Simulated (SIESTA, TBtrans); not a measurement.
# Green-function transport: biphenyldithiolate between adatoms on two Al(111) faces, 3 x 3 cell

Aim: how much does the transmission of biphenyldithiolate between adatoms on two Al(111) faces, 3 x 3 cell hang on the level of theory, and what does each level cost? The current runs along the third cell vector; the first and last atoms are layers of the leads.

Main program and level: SIESTA 5.4.2 and TBtrans 5.4.2; PBE, numerical atomic orbitals (DZP), PseudoDojo norm-conserving files converted to PSML; other levels are named step by step, in the first sound run; inputs show where later runs differ.

### Step 1. The starting structure

The cell holds 96 atoms: 74 Al, 2 S, 8 H and 12 C. Cell: a = 8.570 Å, b = 8.570 Å, c = 34.303 Å, α = 90.0°, β = 90.0°, γ = 60.0°. Regions: left electrode layer, 27 atoms (27 Al); scattering region, 42 atoms (20 Al, 2 S, 8 H and 12 C); right electrode layer, 27 atoms (27 Al). The structure's axis is c.

### Step 2. Bulk run of the lead

The half-infinite leads enter through self-energies, which come from the Hamiltonian of one bulk principal layer. This run also gives the lead's Fermi level, to which the junction is matched.

Contents of ELEC.fdf:

```
SystemLabel ELEC
NumberOfAtoms 27
NumberOfSpecies 4
%block ChemicalSpeciesLabel
  1 13 Al
  2 16 S
  3 1 H
  4 6 C
%endblock ChemicalSpeciesLabel
LatticeConstant 1.0 Ang
%block LatticeVectors
  8.570134 0.000000 0.000000
  4.285067 7.421954 0.000000
  0.000000 0.000000 6.997485
%endblock LatticeVectors
AtomicCoordinatesFormat Ang
%block AtomicCoordinatesAndAtomicSpecies
  0.000000 0.000000 1.166248 1
  1.428356 2.473985 1.166248 1
  2.856711 4.947969 1.166248 1
  2.856711 0.000000 1.166248 1
  4.285067 2.473985 1.166248 1
  5.713423 4.947969 1.166248 1
  5.713423 0.000000 1.166248 1
  7.141778 2.473985 1.166248 1
  8.570134 4.947969 1.166248 1
  1.428356 0.824662 3.498743 1
  2.856711 3.298646 3.498743 1
  4.285067 5.772631 3.498743 1
  4.285067 0.824662 3.498743 1
  5.713423 3.298646 3.498743 1
  7.141778 5.772631 3.498743 1
  7.141778 0.824662 3.498743 1
  8.570134 3.298646 3.498743 1
  9.998490 5.772631 3.498743 1
  2.856711 1.649323 5.831238 1
  4.285067 4.123308 5.831238 1
  5.713423 6.597292 5.831238 1
  5.713423 1.649323 5.831238 1
  7.141778 4.123308 5.831238 1
  8.570134 6.597292 5.831238 1
  8.570134 1.649323 5.831238 1
  9.998490 4.123308 5.831238 1
  11.426846 6.597292 5.831238 1
%endblock AtomicCoordinatesAndAtomicSpecies
XC.Functional GGA
XC.Authors PBE
PAO.BasisSize DZP
PAO.EnergyShift 0.01 Ry
PAO.SplitNorm 0.15
Mesh.Cutoff 250 Ry
ElectronicTemperature 300 K
Spin non-polarized
MaxSCFIterations 200
SCF.MustConverge true
SCF.DM.Tolerance 0.0001
SCF.H.Tolerance 0.001 eV
SCF.Mixer.Method Pulay
SCF.Mixer.Weight 0.05
SCF.Mixer.History 10
WriteMullikenPop 1
%block kgrid.MonkhorstPack
  4 0 0 0.0
  0 4 0 0.0
  0 0 14 0.0
%endblock kgrid.MonkhorstPack
Diag.ParallelOverK true
TS.HS.Save true
TS.DE.Save true
```

The run is started by

```
$ OMP_NUM_THREADS=1 mpirun -n 4 siesta ELEC.fdf > dzp.lead.out
```

Log:

```text
[set-up: chosen lines alone; mixer, timer, moment and ruler lines and repeats of a warning are left out throughout]
                           *  WELCOME TO SIESTA  *
reinit: Reading from file ELEC.fdf
reinit: System Label: ELEC
%block PAO.Basis                 # Define Basis set
# WARNING: This information might be incomplete!
Al                    2                    # Species label, number of l-shells
 n=3   0   2                         # n, l, Nzeta
   6.130      4.449
   1.000      1.000
 n=3   1   2 P   1                   # n, l, Nzeta, Polarization, NzetaPol
   7.969      5.883
   1.000      1.000
S                     2                    # Species label, number of l-shells
 n=3   0   2                         # n, l, Nzeta
   4.449      3.085
   1.000      1.000
 n=3   1   2 P   1                   # n, l, Nzeta, Polarization, NzetaPol
   5.501      3.851
   1.000      1.000
H                     1                    # Species label, number of l-shells
 n=1   0   2 P   1                   # n, l, Nzeta, Polarization, NzetaPol
   5.233      3.529
   1.000      1.000
C                     2                    # Species label, number of l-shells
 n=2   0   2                         # n, l, Nzeta
   4.484      3.048
   1.000      1.000
 n=2   1   2 P   1                   # n, l, Nzeta, Polarization, NzetaPol
   5.436      3.692
   1.000      1.000
%endblock PAO.Basis
siesta: System type = bulk
initatomlists: Number of atoms, orbitals, and projectors:     27   351   486
redata: Spin configuration                          = none
redata: Mesh Cutoff                                 =   250.0000 Ry
redata: Max. number of SCF Iter                     =      200
Total number of electrons:    81.000000
siesta: k-grid: Number of k-points = 124
Attempting to read DM from file... Failed...
InitMesh: MESH = 72 x 72 x 72 = 373248
InitMesh: Mesh cutoff (required, used) =   250.000   260.094 Ry
[...]
iscf     Eharris(eV)        E_KS(eV)     FreeEng(eV)     dDmax    Ef(eV) dHmax(eV)
   scf:    1    -1623.557224    -1700.601497    -1700.622582  1.646963 -4.659080  0.067453
   scf:    2    -1700.607585    -1700.604543    -1700.625588  0.001815 -4.660932  0.063900
   scf:    3    -1700.657862    -1700.631832    -1700.652139  0.031137 -4.695074  0.000674
   scf:    4    -1700.631819    -1700.631825    -1700.652141  0.000165 -4.694970  0.000379
   scf:    5    -1700.631820    -1700.631823    -1700.652142  0.000047 -4.695110  0.000053
SCF Convergence by DM+H criterion
max |DM_out - DM_in|         :     0.0000470320
max |H_out - H_in|      (eV) :     0.0000531692
SCF cycle converged after 5 iterations
[...]
siesta: E_KS(eV) =            -1700.6318
[...]
Max    0.000020    constrained
[...]
siesta: Final energy (eV):
siesta:  Band Struct. =    -738.589939
siesta:       Kinetic =     623.698105
siesta:       Hartree =       2.572968
siesta:         Edftu =       0.000000
siesta:       Eso     =       0.000000
siesta:    Ext. field =       0.000000
siesta:         Exch. =    -678.905535
siesta:         Corr. =    -116.845313
siesta:     Bulk bias =       0.000000
siesta:   Exch.-corr. =    -795.750847
siesta:  Ion-electron =    -570.476854
siesta:       Ion-ion =    -960.675194
siesta:       Ekinion =       0.000000
siesta: D3 dispersion =       0.000000
siesta:         Total =   -1700.631823
siesta:         Fermi =      -4.695110
[...]
WARNING: BASIS_ENTHALPY and BASIS_HARRIS_ENTHALPY files are deprecated. They will be removed in future releases.
[...]
Mulliken Atomic Populations:
Atom #   charge [q] valence [e]  Species
     1     0.000001    2.999999  Al
     2    -0.000001    3.000001  Al
     3    -0.000001    3.000001  Al
     4     0.000002    2.999998  Al
     5    -0.000000    3.000000  Al
     6    -0.000001    3.000001  Al
     7     0.000002    2.999998  Al
     8    -0.000001    3.000001  Al
     9     0.000000    3.000000  Al
    10     0.000000    3.000000  Al
    11    -0.000001    3.000001  Al
    12     0.000000    3.000000  Al
    13     0.000001    2.999999  Al
    14    -0.000001    3.000001  Al
    15     0.000000    3.000000  Al
    16     0.000001    2.999999  Al
    17    -0.000001    3.000001  Al
    18     0.000001    2.999999  Al
    19     0.000000    3.000000  Al
    20    -0.000002    3.000002  Al
    21    -0.000000    3.000000  Al
    22     0.000000    3.000000  Al
    23    -0.000001    3.000001  Al
    24     0.000002    2.999998  Al
    25     0.000000    3.000000  Al
    26    -0.000001    3.000001  Al
    27     0.000000    3.000000  Al
--------------------
 Total    -0.000000
[...]
Job completed
Job completed
```

Elapsed: 64 s, on 4 MPI ranks of Arm Neoverse V1, shared host; peak memory 1.5 GiB.

Numbers from this step:

- free energy: -1700.6521 eV
- Fermi energy: -4.695 eV
- orbitals: 351
- largest coupling past the next principal layer: 1.08e-7 eV

SIESTA lists orbital radii in bohr. The longest on the lead's atoms, 7.97 bohr, is 4.22 Å, so two such orbitals overlap up to 8.43 Å; the nearest atoms of layers two apart are 9.47 Å apart. The projectors of the pseudopotentials let the Hamiltonian reach a little farther than the overlap.

The open system couples each principal layer to its neighbours alone. The stored Hamiltonian's elements past the next layer are 1.1e-7 eV at most, small enough to leave out.

### Step 3. Self-consistent junction, 0 V, case PBE, DZP

This step: PBE, numerical atomic orbitals (DZP), PseudoDojo norm-conserving files converted to PSML; periodic run of the junction (SIESTA 5.4.2).

The junction runs as a periodic cell, and its Hamiltonian is saved for the transmission.

Contents of DEV.fdf:

```
SystemLabel DEV
NumberOfAtoms 96
NumberOfSpecies 4
%block ChemicalSpeciesLabel
  1 13 Al
  2 16 S
  3 1 H
  4 6 C
%endblock ChemicalSpeciesLabel
LatticeConstant 1.0 Ang
%block LatticeVectors
  8.570134 0.000000 0.000000
  4.285067 7.421954 0.000000
  0.000000 0.000000 34.302735
%endblock LatticeVectors
AtomicCoordinatesFormat Ang
%block AtomicCoordinatesAndAtomicSpecies
  0.000000 0.000000 1.166248 1
  1.428356 2.473985 1.166248 1
  2.856711 4.947969 1.166248 1
  2.856711 0.000000 1.166248 1
  4.285067 2.473985 1.166248 1
  5.713423 4.947969 1.166248 1
  5.713423 0.000000 1.166248 1
  7.141778 2.473985 1.166248 1
  8.570134 4.947969 1.166248 1
  1.428356 0.824662 3.498743 1
  2.856711 3.298646 3.498743 1
  4.285067 5.772631 3.498743 1
  4.285067 0.824662 3.498743 1
  5.713423 3.298646 3.498743 1
  7.141778 5.772631 3.498743 1
  7.141778 0.824662 3.498743 1
  8.570134 3.298646 3.498743 1
  9.998490 5.772631 3.498743 1
  2.856711 1.649323 5.831238 1
  4.285067 4.123308 5.831238 1
  5.713423 6.597292 5.831238 1
  5.713423 1.649323 5.831238 1
  7.141778 4.123308 5.831238 1
  8.570134 6.597292 5.831238 1
  8.570134 1.649323 5.831238 1
  9.998490 4.123308 5.831238 1
  11.426846 6.597292 5.831238 1
  4.285067 2.473985 7.930483 1
  3.097483 1.696144 9.611113 2
  4.468890 3.643555 11.305483 3
[... 60 atom lines left out ...]
  5.713423 1.649323 33.136488 1
  7.141778 4.123308 33.136488 1
  8.570134 6.597292 33.136488 1
  8.570134 1.649323 33.136488 1
  9.998490 4.123308 33.136488 1
  11.426846 6.597292 33.136488 1
%endblock AtomicCoordinatesAndAtomicSpecies
XC.Functional GGA
XC.Authors PBE
PAO.BasisSize DZP
PAO.EnergyShift 0.01 Ry
PAO.SplitNorm 0.15
Mesh.Cutoff 250 Ry
ElectronicTemperature 300 K
Spin non-polarized
MaxSCFIterations 200
SCF.MustConverge true
SCF.DM.Tolerance 0.0001
SCF.H.Tolerance 0.001 eV
SCF.Mixer.Method Pulay
SCF.Mixer.Weight 0.05
SCF.Mixer.History 10
WriteMullikenPop 1
%block kgrid.MonkhorstPack
  4 0 0 0.0
  0 4 0 0.0
  0 0 2 0.0
%endblock kgrid.MonkhorstPack
%block TS.Elecs
  Left
  Right
%endblock TS.Elecs
%block TS.Elec.Left
  HS ELEC.TSHS
  chemical-potential Left
  semi-inf-direction -A3
  electrode-position 1
  bulk false
  Eta 0.0001 eV
  Out-of-core true
  tbt.Out-of-core false
%endblock TS.Elec.Left
%block TS.Elec.Right
  HS ELEC.TSHS
  chemical-potential Right
  semi-inf-direction +A3
  electrode-position end -1
  bulk false
  Eta 0.0001 eV
  Out-of-core true
  tbt.Out-of-core false
%endblock TS.Elec.Right
%block TS.ChemPots
  Left
  Right
%endblock TS.ChemPots
%block TS.ChemPot.Left
  mu V/2
  contour.eq
    begin
      C-Left
      T-Left
    end
%endblock TS.ChemPot.Left
%block TS.Contour.C-Left
  part circle
  from -40.0 eV + V/2 to -10 kT + V/2
  points 25
  method g-legendre
%endblock TS.Contour.C-Left
%block TS.Contour.T-Left
  part tail
  from prev to inf
  points 10
  method g-fermi
%endblock TS.Contour.T-Left
%block TS.ChemPot.Right
  mu -V/2
  contour.eq
    begin
      C-Right
      T-Right
    end
%endblock TS.ChemPot.Right
%block TS.Contour.C-Right
  part circle
  from -40.0 eV - V/2 to -10 kT - V/2
  points 25
  method g-legendre
%endblock TS.Contour.C-Right
%block TS.Contour.T-Right
  part tail
  from prev to inf
  points 10
  method g-fermi
%endblock TS.Contour.T-Right
TS.Elecs.Neglect.Principal true
TS.Contours.Eq.Pole 2.5 eV
%block TS.Contours.nEq
  neq
%endblock TS.Contours.nEq
%block TS.Contour.nEq.neq
  part line
  from -|V|/2 - 5 kT to |V|/2 + 5 kT
  delta 0.02 eV
  method mid-rule
%endblock TS.Contour.nEq.neq
SaveElectrostaticPotential true
DM.UseSaveDM true
SolutionMethod diagon
TS.HS.Save true
```

The run is started by

```
$ OMP_NUM_THREADS=1 mpirun -n 4 siesta DEV.fdf > dzp.scf0.out
```

Log:

```text
[set-up: chosen lines alone; mixer, timer, moment and ruler lines and repeats of a warning are left out throughout]
                           *  WELCOME TO SIESTA  *
reinit: Reading from file DEV.fdf
reinit: System Label: DEV
# WARNING: This information might be incomplete!
siesta: System type = bulk
initatomlists: Number of atoms, orbitals, and projectors:     96  1184  1504
redata: Spin configuration                          = none
redata: Mesh Cutoff                                 =   250.0000 Ry
redata: Max. number of SCF Iter                     =      200
Total number of electrons:   290.000000
siesta: k-grid: Number of k-points = 23
Attempting to read DM from file... Failed...
InitMesh: MESH = 72 x 72 x 360 = 1866240
InitMesh: Mesh cutoff (required, used) =   250.000   260.094 Ry
[...]
iscf     Eharris(eV)        E_KS(eV)     FreeEng(eV)     dDmax    Ef(eV) dHmax(eV)
   scf:    1    -7123.688765    -7326.537048    -7326.598079  1.921792 -4.603894  9.415051
   scf:    2    -7277.564318    -7324.329979    -7324.400166  0.035379 -4.424081 12.426997
   scf:    3    -7339.418791    -7338.547070    -7338.603150  0.013676 -4.501842  5.418360
   scf:    4    -7338.576322    -7339.020814    -7339.075090  0.012187 -4.491034  5.704115
   scf:    5    -7340.441156    -7340.110914    -7340.163904  0.010334 -4.485883  4.626217
   scf:    6    -7341.872368    -7341.619159    -7341.671433  0.057191 -4.530890  0.927107
   scf:    7    -7341.651987    -7341.730689    -7341.784307  0.004123 -4.505539  0.892551
   scf:    8    -7341.339327    -7341.704321    -7341.758224  0.015073 -4.480658  1.425077
   scf:    9    -7341.898125    -7341.812981    -7341.866921  0.003492 -4.452986  0.885779
   scf:   10    -7341.890392    -7341.887828    -7341.942767  0.007086 -4.418958  0.156086
   scf:   11    -7341.895605    -7341.892517    -7341.947393  0.002555 -4.409660  0.082866
   scf:   12    -7341.893302    -7341.893016    -7341.947962  0.000701 -4.412932  0.037444
   scf:   13    -7341.894318    -7341.893733    -7341.948713  0.001021 -4.412807  0.035167
   scf:   14    -7341.894002    -7341.893879    -7341.948858  0.000296 -4.411675  0.015581
   scf:   15    -7341.894088    -7341.893991    -7341.948980  0.000457 -4.411034  0.006470
   scf:   16    -7341.894010    -7341.894001    -7341.948995  0.000088 -4.411047  0.004575
   scf:   17    -7341.894034    -7341.894019    -7341.949026  0.000260 -4.410844  0.002741
   scf:   18    -7341.894024    -7341.894021    -7341.949031  0.000080 -4.410859  0.001954
   scf:   19    -7341.894022    -7341.894022    -7341.949034  0.000063 -4.410836  0.001473
   scf:   20    -7341.894014    -7341.894018    -7341.949038  0.000124 -4.410678  0.000668
   scf:   21    -7341.894015    -7341.894016    -7341.949039  0.000044 -4.410625  0.000411
SCF Convergence by DM+H criterion
max |DM_out - DM_in|         :     0.0000436072
max |H_out - H_in|      (eV) :     0.0004107986
SCF cycle converged after 21 iterations
[...]
siesta: E_KS(eV) =            -7341.8940
[...]
Max    1.227382    constrained
[...]
[... cut ...]
[...]
siesta: Final energy (eV):
siesta:  Band Struct. =   -2781.575507
siesta:       Kinetic =    3344.236348
siesta:       Hartree =   14286.821862
siesta:         Edftu =       0.000000
siesta:       Eso     =       0.000000
siesta:    Ext. field =       0.000000
siesta:         Exch. =   -2713.389239
siesta:         Corr. =    -393.938012
siesta:     Bulk bias =       0.000000
siesta:   Exch.-corr. =   -3107.327251
siesta:  Ion-electron =  -31516.519278
siesta:       Ion-ion =    9650.894303
siesta:       Ekinion =       0.000000
siesta: D3 dispersion =       0.000000
siesta:         Total =   -7341.894016
siesta:         Fermi =      -4.410625
[...]
WARNING: BASIS_ENTHALPY and BASIS_HARRIS_ENTHALPY files are deprecated. They will be removed in future releases.
[...]
dhscf: Vacuum level (max, mean) =   -0.292982   -0.537070 eV
[...]
Job completed
Job completed
```

Run time: 18 min. Hardware: 4 MPI ranks; peak memory 2.5 GiB.

Numbers from this step:

```
free energy  : -7341.9490 eV
Fermi energy : -4.411 eV
orbitals     : 1184
```

This run is periodic; the leads' self-energies come in only at the next step. The largest force on an atom between the electrode layers is 1.3 eV/Å, so this geometry lies well off its minimum at this level.

(Continued in part 2 of 2.)

[Logs are printed without paths, hosts, clocks, repeated set-up lines and the standing remarks that a program may print on its own settings, such as how far it seeks lower states.]

[Hosts, paths, dates, database ids (printed as entryN), source tags and the programs' standing remarks are cut or masked in the printed files.]

[The hand estimate by Mott's formula is printed only where it lies within 25 % of the full integral.]
